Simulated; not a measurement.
## What other settings do to the phonons of Cu(111) slab, 5 layers

Which inputs matter for the phonons of Cu(111) slab, 5 layers, and which break the run?

Method: DFT PBEsol, scalar-relativistic, plane waves, PAW; PAW set soft_1.

## (1) Set-up

The cell holds 5 atoms: 5 Cu. Cell: a = 2.491 Å, b = 2.491 Å, c = 40.474 Å, α = 90.0°, β = 90.0°, γ = 120.0°. It derives from Cu. Vacuum lies along c.

Structure file:

```cif
data_structure
_symmetry_space_group_name_H-M 'P 1'
_symmetry_Int_Tables_number 1
_cell_length_a 2.4911
_cell_length_b 2.4911
_cell_length_c 40.4739
_cell_angle_alpha 90.000
_cell_angle_beta 90.000
_cell_angle_gamma 120.000
_cell_volume 217.52
loop_
_atom_site_label
_atom_site_type_symbol
_atom_site_fract_x
_atom_site_fract_y
_atom_site_fract_z
_atom_site_occupancy
Cu1 Cu 0.00000 0.00000 0.16172 1
Cu2 Cu 0.33333 0.66667 0.21263 1
Cu3 Cu 0.66667 0.33333 0.26359 1
Cu4 Cu 0.00000 0.00000 0.31455 1
Cu5 Cu 0.33333 0.66667 0.36546 1
```

## (2) Zone-centre response

The cell comes from relaxations at this level that are not shown. The zone centre comes first: it holds the modes that light can see, as far as symmetry allows. No field response is asked, since the mesh shows no gap.

Input file input.yaml:

```yaml
crystal:
  lattice:
    - [2.4911310845, 0.0, 0.0]
    - [-1.2455655423, 2.1573828034, 0.0]
    - [0.0, 0.0, 40.4738797846]
  atoms:
    - { symbol: Cu, position: [0.0, 0.0, 0.1617178024] }
    - { symbol: Cu, position: [0.3333333333, 0.6666666667, 0.2126290969] }
    - { symbol: Cu, position: [0.6666666667, 0.3333333333, 0.2635890124] }
    - { symbol: Cu, position: [0.0, 0.0, 0.3145489279] }
    - { symbol: Cu, position: [0.3333333333, 0.6666666667, 0.3654602224] }
  periodic: [true, true, false]
kpoints:
  mp_grid: { grid: [18, 18, 1] }
hamiltonian:
  xc: pbesol
  pseudopotentials: { kind: paw, paw: { folder: soft_1 }, xc_functional: pbe }
scf:
  occupations: { method: methfessel_paxton, width: 0.2 }
output:
  eigenvalues: true
phonons:
  method: dfpt
```

Launch:

```console
dft run input.yaml --threads 4 --pin off --max-ram 16384MiB --backend cpu --events-out ev --progress --plain --runs-dir out
```

Numbers of over 12 decimals in the logs are rounded to 6 here.

The log of the run:

```text
Warning: crystal.symmetry: narrowed to the stabiliser of the run's FFT grids — unitary ops 12 → 6. A phonons.method: dfpt run fills in the rows of the dynamical matrix that it does not solve by its symmetry operations, which is exact only for operations that map its FFT grids onto themselves: filled in by any other, the frequencies could depend on the order in which like atoms are typed, or, by more than the grids' own error, on where the crystal sits among the grids' points. Excluded: 6 operations. The run can therefore solve more perturbations, solve them on more k-points, or both, and cost more. [rest of the remark cut]
Engine: dft, aarch64-unknown-linux-gnu
Pseudopotentials: kind: paw
Pseudopotential: Cu, paw, valence charge 19, recommended cutoff 420 eV (normal), soft_1/Cu.paw
Functional definition: PBEsol
  exchange = pbesol_x
  correlation = pbesol_c
Crystal: 5 atoms, lattice volume = 217.520 Å³
Basis set: ecut = 420 eV, 4065 PW (Γ), exchange–correlation on 36×36×576 points (8 copies of the dense FFT grid, shifted against one another)
Bands: 57, of which v1, the nominal top of the filled ones, is band 48 counted from 1 (47 counted from 0)
Symmetry: 12 space group operations
k-points: 91 of 324 (irreducible under 2 space group operations, time reversal used)
Non-local potential: Cu, projectors of the file, l = 0: 3, l = 1: 2, l = 2: 3, l = 3: 1
PAW form: soft (Blöchl's): semilocal exchange-correlation on the pseudo side does not see the compensation charge
PAW frozen core: Cu, regenerated for the run's functional, and the local potential with it (the file was generated under x = pbe(κ = 0.804, μ = 0.219515), c = pbe(β = 0.066725))
PAW one-centre angular grid: Cu, 590 points (default); XC on 64 Gauss nodes
Initial density: superposition of atomic densities (neutral atoms: chi_scale 0, normalization atom)
Initial wavefunctions: pseudopotential atomic-orbital guess
Functional: x = pbesol(κ = 0.804, μ = 0.123457), c = pbesol(β = 0.046)
SCF iter   1: F=—  HF=-32947.960133 eV  |F-HF|=—  |Δ(HF+E_count)|=         —  Δρ=1.50e-1  dr2=2.88e1  ethr=3.10e-3  ⟨swp⟩=16.8  Hψ=37609  notcnv=0  defer=30
preconditioner: auto → LDOS  [metal: Δε(μ)=0.003 eV  Ē_g=8.018 eV  σ=0.200 eV  W_gap=0.01  n_scr=30 (ndim 8)  ℏωp=18.7 eV  f_vac=0.712  D(μ)=2.64/eV (n_scr^D=18)  β→1.0]
SCF iter   2: F=—  HF=-32978.119738 eV  |F-HF|=—  |Δ(HF+E_count)|=    3.02e1  S|Δr|=    0.00e0  Δρ=2.93e-1  dr2=1.02e2  ethr=3.10e-3  ⟨swp⟩=4.2  Hψ=18023  notcnv=0  defer=267  recentre
SCF iter   3: F=—  HF=-32943.141561 eV  |F-HF|=—  |Δ(HF+E_count)|=    3.50e1  S|Δr|=    0.00e0  Δρ=3.96e-2  dr2=2.38e0  ethr=3.10e-3  ⟨swp⟩=4.6  Hψ=16572  notcnv=0  defer=280
SCF iter   4: F=—  HF=-32942.837382 eV  |F-HF|=—  |Δ(HF+E_count)|=   3.04e-1  S|Δr|=    0.00e0  Δρ=1.55e-2  dr2=3.36e-1  ethr=2.51e-3  ⟨swp⟩=2.8  Hψ=10319  notcnv=0  defer=253
SCF iter   5: F=—  HF=-32942.768858 eV  |F-HF|=—  |Δ(HF+E_count)|=   6.85e-2  S|Δr|=    0.00e0  Δρ=5.50e-3  dr2=8.26e-2  ethr=3.54e-4  ⟨swp⟩=2.8  Hψ=10376  notcnv=0  defer=249
SCF iter   6: F=—  HF=-32942.768545 eV  |F-HF|=—  |Δ(HF+E_count)|=   3.13e-4  S|Δr|=    0.00e0  Δρ=2.00e-3  dr2=1.45e-2  ethr=8.70e-5  ⟨swp⟩=2.0  Hψ=7211  notcnv=0  defer=249
SCF iter   7: F=—  HF=-32942.769577 eV  |F-HF|=—  |Δ(HF+E_count)|=   1.03e-3  S|Δr|=    0.00e0  Δρ=4.45e-4  dr2=1.31e-3  ethr=1.52e-5  ⟨swp⟩=2.8  Hψ=8368  notcnv=0  defer=249
SCF iter   8: F=—  HF=-32942.769866 eV  |F-HF|=—  |Δ(HF+E_count)|=   2.89e-4  S|Δr|=    0.00e0  Δρ=3.23e-4  dr2=1.96e-4  ethr=1.38e-6  ⟨swp⟩=2.9  Hψ=9740  notcnv=0  defer=249
SCF iter   9: F=—  HF=-32942.769882 eV  |F-HF|=—  |Δ(HF+E_count)|=   1.60e-5  S|Δr|=    0.00e0  Δρ=1.63e-4  dr2=3.44e-5  ethr=2.06e-7  ⟨swp⟩=2.8  Hψ=9345  notcnv=0  defer=249
SCF iter  10: F=—  HF=-32942.769884 eV  |F-HF|=—  |Δ(HF+E_count)|=   1.67e-6  S|Δr|=    0.00e0  Δρ=3.02e-5  dr2=4.61e-6  ethr=3.62e-8  ⟨swp⟩=2.9  Hψ=9341  notcnv=0  defer=249
SCF iter  11: F=—  HF=-32942.769911 eV  |F-HF|=—  |Δ(HF+E_count)|=   2.75e-5  S|Δr|=    0.00e0  Δρ=4.18e-5  dr2=3.17e-6  ethr=4.85e-9  ⟨swp⟩=2.9  Hψ=9999  notcnv=0  defer=250
SCF iter  12: F=—  HF=-32942.769911 eV  |F-HF|=—  |Δ(HF+E_count)|=   3.78e-7  S|Δr|=    0.00e0  Δρ=1.18e-5  dr2=2.55e-7  ethr=3.33e-9  ⟨swp⟩=2.9  Hψ=8704  notcnv=0  defer=250
SCF iter  13: F=—  HF=-32942.769911 eV  |F-HF|=—  |Δ(HF+E_count)|=   4.13e-8  S|Δr|=    0.00e0  Δρ=2.18e-6  dr2=9.61e-9  ethr=2.69e-10  ⟨swp⟩=2.9  Hψ=9448  notcnv=0  defer=250
SCF iter  14: F=—  HF=-32942.769911 eV  |F-HF|=—  |Δ(HF+E_count)|=   3.58e-8  S|Δr|=    0.00e0  Δρ=1.30e-6  dr2=2.60e-9  ethr=1.01e-11  ⟨swp⟩=3.3  Hψ=11133  notcnv=0  defer=250
SCF iter  15: F=—  HF=-32942.769911 eV  |F-HF|=—  |Δ(HF+E_count)|=   3.81e-9  S|Δr|=    0.00e0  Δρ=3.75e-7  dr2=1.90e-10  ethr=2.74e-12  ⟨swp⟩=2.8  Hψ=9418  notcnv=0  defer=250
SCF iter  16: F=—  HF=-32942.769911 eV  |F-HF|=—  |Δ(HF+E_count)|=   5.43e-9  S|Δr|=    0.00e0  Δρ=3.17e-7  dr2=2.07e-10  ethr=1.00e-12  ⟨swp⟩=3.1  Hψ=9199  notcnv=0  defer=250
SCF iter  17: F=—  HF=-32942.769911 eV  |F-HF|=—  |Δ(HF+E_count)|=   2.12e-9  S|Δr|=    0.00e0  Δρ=1.49e-7  dr2=5.83e-11  ethr=1.00e-12  ⟨swp⟩=1.4  Hψ=5527  notcnv=0  defer=250
SCF iter  18: F=-32942.769911 eV  HF=-32942.769911 eV  |F-HF|=8.66e-10  |Δ(HF+E_count)|=  1.67e-10  S|Δr|=    0.00e0  Δρ=2.79e-8  dr2=1.61e-12  ethr=1.00e-12  ⟨swp⟩=20.3  Hψ=39688  notcnv=0
SCF 1 converged in 18 iterations: F = -32942.769911 eV  dr2 = 1.61e-12
  greatest PAW one-centre occupation: 1.000 electrons in one spin orbital (limit 2), on the Cu atom at site 4 (counted from 0), in its partial waves of l = 0
DFPT response loops at Γ: preconditioner auto → none (partly filled bands, converged f_vac=0.713); β = 0.50; Broyden in place of MSR1
SCF converged after 18 iterations
Stability not checked: this state was not tested for a lower state beside it, because cold or Methfessel-Paxton smearing, or corrected tetrahedra, fill the levels in a way that the test cannot read (fill_not_monotonic; see scf.lower_state_search)
Free energy (F): -32942.769911 eV
Harris-Foulkes:  -32942.769911 eV  (|F-HF|=8.66e-10)
Internal energy: -32942.764794 eV  (E = F + TS)
E sigma→0 (E₀):  -32942.768632 eV
Entropy (-TS):   -0.005117 eV (-1.023 meV/atom)
Fermi energy:    -4.992806 eV
--- Per-component energies (eV) ---
  E_band       = -3860.486885
  E_kinetic    = 1314.234619
  E_local      = -1045523.758186  (includes V_loc(G=0)·N_el)
  E_nonlocal   = 4457.343177
  E_hartree    = 520019.111888
  E_xc         = -343.616697
  E_vxc        = -445.340174  (∫ρ·V_xc dr)
  E_paw        = -8894.483140  (= ΣΔE_a)
  E_vpaw       = -3701.194986  (= ΣTr[D̂ρ^β])
  E_aug_tail   = 0.005032  (compensation charges beyond the density's cutoff)
  E_ewald      = 496027.367501
  E_core_change = 1.031013  (= ΣΔE_core)
  E_smearing   = -0.005117  (= −TS)
  E_closure    = -0.000000  (closes the sum)
  Σ components = -32942.769911   (vs F -32942.769911, Δ=0.00e0)
--- Band table (eV; the first three rows and the last of 91) ---
  k-point 0: bands = [... 44 lower, -6.9579, -6.7136, -6.7136, -6.6252, -6.6252, -6.1584, -5.5477, -0.5980 (-0.6001°), ... 5 higher]
  k-point 1: bands = [... 44 lower, -6.9397, -6.8767, -6.7359, -6.7142, -6.6238, -5.8807, -5.2191, -0.5215 (-0.5233°), ... 5 higher]
  k-point 2: bands = [... 44 lower, -7.0031, -6.9603, -6.7164, -6.6199, -6.5155, -5.3752, -4.5273, -0.2938 (-0.2951°), ... 5 higher]
  k-point 90: bands = [... 44 lower, -6.4995, -5.1063, -4.7315, -3.8467, -2.3531, -0.4005, 1.2770, 1.8786, ... 5 higher]
  ° read free of the cell's end (the report's vacuum.weakly_bound_levels)
--- Phonons (Γ-DFPT): 10 representative perturbations + reference, on 91 of 324 k-points (Σ response iterations 51) ---
  ASR residual: 1.108e-4 → 0.000e0 eV/Å²; symmetrization residual: 7.750e-5 eV/Å²
  The last average, over the group as it would stand without the narrowing to the FFT grids, took up to 1.309e-5 eV/Å² of the zone centre's force constants
  ASR residual per site (eV/Å²): 2.97e-5 7.82e-5 5.29e-5 1.11e-4 1.83e-5
  Γ frequencies (cm⁻¹): 0.00 0.00 0.00 36.89 36.89 68.82 68.82 89.30 96.96 96.96 115.94 115.94 160.21 217.28 255.67
  non-analytic LO–TO correction: not included (Born effective charges unavailable; polar crystals: no LO–TO splitting at Γ)
```

Wall time 7.7 min (4 threads of Arm Neoverse V2, shared host); peak memory 3 GiB; 30 min of CPU time.

This step gave:

| Quantity | Value |
| --- | --- |
| gap on the k-mesh | 0 eV |
| sum-rule residual before enforcement | 1.11e-4 eV/Å² |
| point group | -3m |
| area per atom | 1.075 Å² |
| highest optical mode at the zone centre (no LO-TO term) | 255.7 cm⁻¹ |
| lowest optical zone-centre mode | 36.89 cm⁻¹ |

Patterns of degenerate modes are one choice out of their space. Modes at Γ:

```
mode  frequency (cm⁻¹)  symmetry
   1               0.0  acoustic
   2               0.0  acoustic
   3               0.0  acoustic
   4              36.9        Eg
   5              36.9        Eg
   6              68.8        Eu
   7              68.8        Eu
   8              89.3       A1g
   9              97.0        Eg
  10              97.0        Eg
  11             115.9        Eu
  12             115.9        Eu
  13             160.2       A2u
  14             217.3       A1g
  15             255.7       A2u
```

Displacements in mode 5 (36.9 cm⁻¹), the largest set to 1:
```
Cu1 -1.00  0.03  0.00
Cu2 -0.60  0.02  0.00
Cu3  0.00  0.00  0.00
Cu4  0.60 -0.02  0.00
Cu5  1.00 -0.03  0.00
```

Displacements in mode 13 (160.2 cm⁻¹), the largest set to 1:
```
Cu1  0.00  0.00 -0.85
Cu2  0.00  0.00  0.35
Cu3  0.00  0.00  1.00
Cu4  0.00  0.00  0.35
Cu5  0.00  0.00 -0.85
```

Before it was imposed, the acoustic sum rule was missed by 1.1e-4 eV/Å². Small misses are needed for a sound result but don't prove that mesh and cutoff are converged. The lowest optical mode is real, 36.9 cm⁻¹.

## (3) Phonons on a q mesh

Stability and thermal properties need the whole zone. Linear response on a 2×2×1 q mesh gives force constants as far as a supercell of that size would.

input.yaml, as its differences from that of step 2:

```diff
@@ -23 +23,10 @@
   method: dfpt
+  qmesh: [2, 2, 1]
+  temperatures: { t_max: 1000, t_step: 50 }
+  qpath:
+    path:
+      - [0.0, 0.0, 0.0]
+      - [0.5, 0.0, 0.0]
+      - [0.33333333, 0.33333333, 0.0]
+      - [0.0, 0.0, 0.0]
+    npoints: 10
```

The log of the run:

```text
[...]
Crystal: 5 atoms, lattice volume = 217.520 Å³
Basis set: ecut = 420 eV, 4065 PW (Γ), exchange–correlation on 36×36×576 points (8 copies of the dense FFT grid, shifted against one another)
Bands: 57, of which v1, the nominal top of the filled ones, is band 48 counted from 1 (47 counted from 0)
Symmetry: 12 space group operations
k-points: 37 of 324 (irreducible under 6 space group operations, time reversal used)
[...]
SCF iter   1: F=—  HF=-32947.959612 eV  |F-HF|=—  |Δ(HF+E_count)|=         —  Δρ=1.50e-1  dr2=2.88e1  ethr=3.10e-3  ⟨swp⟩=16.6  Hψ=15188  notcnv=0  defer=11
[...]
SCF iter  18: F=-32942.769911 eV  HF=-32942.769911 eV  |F-HF|=6.91e-10  |Δ(HF+E_count)|=   3.43e-9  S|Δr|=    0.00e0  Δρ=4.84e-8  dr2=4.01e-12  ethr=1.00e-12  ⟨swp⟩=20.0  Hψ=16499  notcnv=0
SCF 1 converged in 18 iterations: F = -32942.769911 eV  dr2 = 4.01e-12
[...]
phonons: the bands overlap, so this run is a metal and interpolates without the dipole-dipole term. If the crystal is really an insulator or semiconductor, its LO-TO splitting is missing
NSCF: frozen V_eff on 37 k-points
WARN: eigensolver did not converge (k=16): 1 band(s) unlocked after 3 eigensolves, warm-restarted (20 sweeps on the last) at ethr=3.75e-12 eV (storage-precision floor; scheduled 1.00e-12 eV) (lowest unlocked band 56, counted from 0; max residual 1.51e-5 eV among the unlocked bands, 1.51e-5 eV over every band; other slots of this pass that fall short are told together in one closing line; warning suppressed until the next SCF loop or pass starts)
[...]
DFPT response loops at q = (0, 0, 0) (fractional): preconditioner auto → none (partly filled bands, converged f_vac=0.713); β = 0.50; Broyden in place of MSR1
[...]
SCF converged after 18 iterations
[...]
Free energy (F): -32942.769911 eV
[...]
Internal energy: -32942.764794 eV  (E = F + TS)
E sigma→0 (E₀):  -32942.768632 eV
Entropy (-TS):   -0.005117 eV (-1.023 meV/atom)
Fermi energy:    -4.992805 eV
[...]
--- Band table (eV; the first three rows and the last of 37) ---
  k-point 0: bands = [... 44 lower, -6.9579, -6.7136, -6.7136, -6.6252, -6.6252, -6.1584, -5.5477, -0.5980 (-0.6001°), ... 5 higher]
  k-point 1: bands = [... 44 lower, -6.9397, -6.8767, -6.7359, -6.7142, -6.6238, -5.8807, -5.2191, -0.5215 (-0.5233°), ... 5 higher]
  k-point 2: bands = [... 44 lower, -7.0031, -6.9603, -6.7164, -6.6199, -6.5155, -5.3752, -4.5273, -0.2938 (-0.2951°), ... 5 higher]
  k-point 36: bands = [... 44 lower, -6.6988, -1.3864, -1.3864, -1.1842, -0.9560, -0.3479, -0.3479, 0.6444, ... 5 higher]
  ° read free of the cell's end (the report's vacuum.weakly_bound_levels)
--- Phonons (Γ-DFPT): 10 representative perturbations + reference (Σ response iterations 49) ---
  ASR residual: 1.270e-4 → 0.000e0 eV/Å²; symmetrization residual: 1.511e-5 eV/Å²
[...]
ASR residual per site (eV/Å²): 1.23e-5 1.20e-4 1.27e-4 1.05e-4 3.97e-6
[...]
--- Phonons (arbitrary-q DFPT): 2 irreducible q on the 2×2×1 mesh ---
  q = [0.0000, 0.0000, 0.0000] (star 1, of the zone-centre solve; hermiticity 3.45e-6, symmetrization 8.24e-11, taken by the last average 8.23e-7): -0.00 0.00 0.00 36.89 36.89 68.83 68.83 89.30 96.96 96.96 115.94 115.94 160.21 217.28 255.67
  q = [0.0000, -0.5000, 0.0000] (star 3, 15 solved perturbations on 91 of 324 k-point pairs; hermiticity 5.11e-6, symmetrization 1.01e-9, taken by the last average 5.31e-7): 117.51 128.28 133.38 140.90 154.30 157.31 166.26 176.69 181.74 185.21 243.90 244.90 264.19 266.37 273.68
  sum rule: each row above includes the acoustic sum rule's correction from the zone centre's row sums; it moved no ω² by more than (0.74 cm⁻¹)²
  mesh force constants: q→R imaginary residual 1.23e-17; ASR residual 1.270e-4 → 0.000e0 eV/Å²; symmetrization residual 7.105e-15 eV/Å²
  interpolated dispersion: 31 rows × 15 modes
  density of states and harmonic sums: on the 28×28×1 q-mesh, interpolated from the force constants of a 2×2×1 supercell (no non-analytic term)
  largest difference from the sums on the solved wave vectors: F 8.22e-2 eV, S 1.46e-4 and C_V 6.43e-5 eV/K
  zero-point energy: 0.159179 eV/cell   skipped modes (ω ≤ 0): 3   left out of the sums: 2.55e-4 of the cell's modes: C_V's classical limit lies that fraction below 3 k_B per atom; for a crystal, a wire or a layer, F and S can be off by more, and a phonons.interpolated_qmesh denser along its periods is the remedy for the sampling
```

Elapsed: 13 min, on 4 threads; peak memory 2.8 GiB.

This step gave:

| Property | Result |
| --- | --- |
| sum-rule residual before enforcement | 1.27e-4 eV/Å² |
| lowest mode on the q mesh (acoustic modes at Γ apart) | 36.89 cm⁻¹ |
| highest frequency at a solved wavevector (no LO-TO term at Γ) | 273.7 cm⁻¹ |

Frequencies (cm⁻¹) solved at each irreducible wavevector; negative means imaginary. Frequencies by wavevector, by row:

```
q in reciprocal lattice units  star  mode 1  mode 2  mode 3  mode 4  mode 13  mode 14  mode 15
                        0 0 0     1       0       0       0    36.9    160.2    217.3    255.7
                     0 -0.5 0     3   117.5   128.3   133.4   140.9    264.2    266.4    273.7
```

Symmetry leaves 2 wavevectors to solve. The lowest mode among them, the acoustic zeros apart, lies at Γ and is real, 36.9 cm⁻¹.

## (4) Test: finite displacements in a 5×5×3 supercell

The change under test: finite displacements in a 5×5×3 supercell. Against the base run the input also has a cap on SCF iterations.

This step: DFT PBEsol, scalar-relativistic, plane waves, PAW.

input.yaml, as its differences from that of step 3:

```diff
@@ -19,2 +19,3 @@
   occupations: { method: methfessel_paxton, width: 0.2 }
+  max_iter: 100
 output:
@@ -22,4 +23,4 @@
 phonons:
-  method: dfpt
-  qmesh: [2, 2, 1]
+  method: fd
+  supercell: [5, 5, 3]
   temperatures: { t_max: 1000, t_step: 50 }
```

The log of the run:

```text
Error: 2 input errors — fix all and re-run
  1. invalid value for `phonons.supercell`: axis 0: the count 5 must divide kpoints.mp_grid.grid dimension 18 — the displaced supercells solve the k-mesh folded onto them, whose points must be the deck's own; the next dimension that the batch's repeats divide is 20
  2. invalid value for `phonons.supercell`: axis 1: the count 5 must divide kpoints.mp_grid.grid dimension 18 — the displaced supercells solve the k-mesh folded onto them, whose points must be the deck's own; the next dimension that the batch's repeats divide is 20
```

It took 0.02 s on 4 threads; peak memory 0.033 GiB.

The input was rejected at the start.

The program's message: “Error: 2 input errors — fix all and re-run
  1. invalid value for `phonons.supercell`: axis 0: the count 5 must divide kpoints.mp_grid.grid dimension 18 — the displaced supercells solve the k-mesh fol …”

The fault put into the input: a supercell that doesn't divide the k mesh.

[end of part 1 of 2]

[Logs are printed without paths, hosts, clocks, repeated set-up lines and the standing remarks that a program may print on its own settings, such as how far it seeks lower states.]

[Hosts, paths, dates, database ids (printed as entryN), source tags and the programs' standing remarks are cut or masked in the printed files.]
